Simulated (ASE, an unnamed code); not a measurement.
# A ladder of settings on (112) antiphase boundary in ZnCu (432 atoms), part 2 of 2

Aim: see how far forces, energy and pressure of (112) antiphase boundary in ZnCu (432 atoms) move when the settings change, and what each change costs. A setting counts as converged where the r.m.s. difference of forces stays under 1 % of the r.m.s. force.

unnamed code; Kohn-Sham DFT, PBE, PAW (set soft_2), plane waves.

The cell: 216 Cu and 216 Zn. The host structure and its lattice constant were typed by rule, without a check against the phase diagram.

So far. Step 4 (Support functions low): Forces differ from the reference by 0.80 meV/Å r.m.s., 0.54 % of their size, within a tolerance of 1 %; the energy by -3.1 meV/atom. Step 5 (Γ point alone): Forces differ from the reference by 13 meV/Å r.m.s., 8.5 % of their size, far over a tolerance of 1 %; the energy by -6.3 meV/atom and the pressure by +0.093 GPa. The setting is coarser than the default on purpose.

**7. What the reference run shows**

The comparisons rest on this run, so its electronic structure is set out here.

Length of the force by element:

```csv
element,coordination,atoms,mean length of the force (eV/Å),spread,least,most
Cu,all,216,0.197,0.0834,0.0279,0.405
Zn,all,216,0.268,0.130,0.0461,0.761
```

By region:

| region | atoms | mean length of the force (eV/Å) |
| --- | --- | --- |
| domain 1 | 216 | 0.236 |
| domain 2 | 216 | 0.229 |

States in the cell by windows of 1 eV, zero at the Fermi level; some projections on atomic orbitals stand beside the total:

```csv
from (eV),to (eV),total,Zn d,Cu d,Zn s,Cu s
-18,-11,0.0,0.0,0.0,0.0,0.0
-11,-10,7.4,0.0,0.0,3.3,4.0
-10,-9,36.8,0.7,0.2,17.3,18.4
-9,-8,233.1,152.2,4.9,38.6,36.7
-8,-7,1953.2,1843.9,41.7,31.9,28.7
-7,-6,141.6,76.0,8.3,29.1,26.8
-6,-5,141.7,18.9,42.3,46.3,29.4
-5,-4,266.9,15.5,181.5,33.1,25.6
-4,-3,1227.7,27.7,1140.2,13.2,20.9
-3,-2,665.9,11.2,608.0,14.7,16.6
-2,-1,194.0,3.6,75.1,27.6,41.2
-1,0,106.3,1.6,20.8,16.8,20.3
0,1,96.4,1.1,9.8,17.0,17.1
1,2,72.0,0.8,5.2,16.1,12.0
2,3,147.3,1.6,8.5,40.4,33.9
3,4,143.8,1.0,4.4,28.1,28.3
4,5,168.0,0.9,3.3,18.5,23.2
```

The stored curve holds about 4975 of the 6696 electrons; the rest, give or take the few that broadening carries across the Fermi level, lie in deeper levels below its range.

Not all projections were asked for or kept, so they needn't add up to the total.

The levels nearest the highest filled one (over half full), pooled over k-points and spins:

```
level less the highest filled one (eV)  occupation
                               -0.0189        1.61
                               -0.0169        1.59
                                -0.013        1.55
                                -0.006        1.49
                               -0.0055        1.48
                                     0        1.43
                                0.0985       0.388
                                 0.107       0.316
                                 0.110       0.295
                                 0.122       0.205
                                 0.124       0.194
                                 0.127       0.175
```

Planar average of the electrostatic potential energy along the normal, with the Fermi level as zero, after a running mean with a triangular window 4 Å wide at its base:

| height (Å) | potential energy (eV) |
| --- | --- |
| 0.0 | -8.13 |
| 0.9 | -8.12 |
| 1.6 | -8.11 |
| 2.5 | -8.11 |
| 3.3 | -8.11 |
| 4.0 | -8.12 |
| 4.9 | -8.16 |
| 5.8 | -8.16 |
| 6.5 | -8.16 |
| 7.4 | -8.16 |
| 8.2 | -8.16 |
| 9.1 | -8.18 |
| 9.8 | -8.18 |
| 10.7 | -8.15 |
| 11.6 | -8.10 |
| 12.3 | -8.10 |
| 13.2 | -8.12 |
| 14.0 | -8.13 |
| 14.7 | -8.15 |
| 15.6 | -8.16 |
| 16.5 | -8.13 |
| 17.2 | -8.10 |
| 18.1 | -8.11 |
| 18.9 | -8.14 |
| 19.7 | -8.18 |
| 20.5 | -8.19 |
| 21.4 | -8.16 |
| 22.3 | -8.11 |
| 23.0 | -8.12 |
| 23.8 | -8.14 |
| 24.7 | -8.17 |
| 25.4 | -8.18 |
| 26.3 | -8.16 |
| 27.2 | -8.13 |
| 27.9 | -8.13 |
| 28.8 | -8.13 |

**8. Distances and neighbours**

These statistics describe the geometry on which the runs were made.

Density 8.34 g/cm³, 12.84 Å³ an atom.

Pair distribution functions g(r), in bins of 0.2 Å:

```
r (Å)  total  Cu-Cu  Cu-Zn  Zn-Zn
 2.40   0.19   0.00   0.35   0.03
 2.60   6.08   1.04  11.14   1.01
 2.80   0.13   0.24   0.02   0.22
 3.00   3.40   6.04   0.76   6.04
 3.20   0.00   0.00   0.00   0.00
 3.40   0.00   0.00   0.00   0.00
 3.60   0.00   0.00   0.00   0.00
 3.80   0.00   0.00   0.00   0.00
 4.00   0.02   0.04   0.01   0.03
 4.20   3.50   6.03   0.97   6.01
 4.40   0.00   0.00   0.00   0.00
 4.60   0.00   0.00   0.00   0.00
 4.80   3.13   1.01   5.25   1.05
 5.00   2.58   1.69   3.48   1.63
 5.20   0.99   1.62   0.34   1.64
 5.40   0.00   0.00   0.00   0.00
 5.60   0.00   0.00   0.00   0.00
 5.80   0.45   0.69   0.21   0.70
 6.00   0.43   0.68   0.18   0.67
 6.20   0.00   0.00   0.00   0.00
 6.40   2.95   1.30   4.59   1.31
 6.60   2.83   4.40   1.27   4.39
 6.80   0.00   0.00   0.00   0.00
 7.00   0.00   0.00   0.00   0.00
 7.20   2.33   3.51   1.17   3.50
 7.40   0.01   0.01   0.01   0.02
 7.60   2.50   1.32   3.65   1.36
 7.80   0.28   0.18   0.40   0.15
```

Neighbours by pair of elements; one cutoff, the widest of the pairs' first minima of g(r), serves all pairs of this metal (cutoffs were set anew for this text, so counts can differ from the run's own analysis):

```
pair A-B  cutoff (Å)  bonds  mean length (Å)  spread (Å)  shortest (Å)  B about A  A about B
   Cu-Cu        3.38    648             2.91       0.126          2.50          6          6
   Cu-Zn        3.38   1728             2.59       0.113          2.45          8          8
   Zn-Zn        3.38    648             2.91       0.127          2.47          6          6
```

How many atoms have how many bonded neighbours:

| element | mean | 14 |
| --- | --- | --- |
| Cu | 14 | 216 |
| Zn | 14 | 216 |

For some of the pairs, g(r) has its first main peak near 2.95 Å (Cu-Cu), 2.55 Å (Cu-Zn) and 2.95 Å (Zn-Zn). With the cutoffs above, all Cu atoms have 14 and all Zn atoms have 14 bonded neighbours.

A closer look about Zn80, picked at random: 15 atoms, nearest first, numbered in the order of the input, with positions taken from that point.

```
 atom      x      y      z  distance (Å)  bonds      Fx      Fy  Fz (eV/Å)
 Zn80   0.00   0.00   0.00          0.00     14   0.024  -0.037     -0.164
Cu149  -0.02   0.83   2.38          2.52     14   0.185  -0.080      0.069
 Cu93  -2.06  -0.84   1.20          2.53     14  -0.088  -0.199     -0.157
Cu137   2.07  -0.87   1.20          2.54     14   0.097   0.012      0.009
 Cu91  -2.09   0.83  -1.19          2.54     14  -0.041  -0.027     -0.066
Cu135   2.09   0.84  -1.20          2.55     14  -0.152  -0.101     -0.147
 Cu81   0.00  -2.56  -0.04          2.56     14  -0.119  -0.110      0.115
Cu147   0.03   2.57  -0.02          2.57     14  -0.126   0.032      0.118
 Cu79   0.01  -0.86  -2.45          2.59     14  -0.028  -0.079      0.140
Zn136   2.10   1.67   1.15          2.92     14  -0.066   0.111      0.230
 Zn92  -2.09   1.66   1.21          2.93     14  -0.038   0.272     -0.148
 Zn78  -0.01   1.68  -2.40          2.93     14   0.081  -0.009     -0.227
 Zn34  -2.06  -1.72  -1.23          2.95     14  -0.211  -0.029      0.021
 Zn82   0.00  -1.77   2.38          2.96     14  -0.053   0.248      0.193
 Zn68   2.07  -1.76  -1.19          2.97     14   0.119   0.271     -0.150
```

The column of bonds counts only the pairs Cu-Cu within 3.38 Å, Cu-Zn within 3.38 Å, Zn-Zn within 3.38 Å; other neighbours, such as metal atoms beside each other in a compound, aren't counted, and periodic images can show an atom twice.

**9. What came out**

```yaml
free_energy_per_atom: -4972.1942 eV/atom
density: 8.339 g/cm³
pressure: 1.679 GPa
r_m_s_force_component: 0.1496 eV/Å
wall_time_of_the_4_dft_runs: 1.9 min
```

**Reading.** No finished run tests a higher cutoff or a denser k-mesh on its own, so convergence there is open, and in a cell without a clear gap sampling can be the largest error. Of the numerical variants, support functions low (0.54 %) stays within 1 % of the reference; Γ point alone (8.5 %) lies over 1 %. The change to functional revPBE moves the forces by 6.1 meV/Å r.m.s. (4.1 %). At 432 atoms the run with support functions low takes roughly 1.3 times the time of plane waves (whose run also made extra analyses, so the like-for-like ratio is larger), in 22 SCF cycles against 10. Differences between support functions and plane waves include what basis error the plane-wave run still has.

27 levels are partly filled, by over 2 % (on the run's k-points), as in a metal. With the cutoffs above, all Cu atoms have 14 and all Zn atoms have 14 bonded neighbours.

What to keep in mind: The geometry was built by rule, was displaced at random and isn't relaxed at this level: its force components are 0.15 eV/Å r.m.s. The pressure of 1.7 GPa belongs to a cell and atoms that aren't relaxed at this level.

Measured cost of this study's runs, whether or not they are used above (unnamed code, ZnCu, 432 atoms, cutoff 420 eV), all on 1 × NVIDIA GB200 with 32 threads of Arm Neoverse V2, shared host:

| run | level | k-mesh | wall time |
| --- | --- | --- | --- |
| SCF and DOS | PBE | 2×1×1 | 31 s |
| SCF and DOS | revPBE | 2×1×1 | 29 s |
| SCF | PBE, low-accuracy support functions | 2×1×1 | 41 s |
| SCF and DOS (altered settings) | PBE | 1×1×1 | 14 s |

[Logs are printed without paths, hosts, clocks, repeated set-up lines and the standing remarks that a program may print on its own settings, such as how far it seeks lower states.]

[Hosts, paths, dates, database ids (printed as entryN), source tags and the programs' standing remarks are cut or masked in the printed files.]
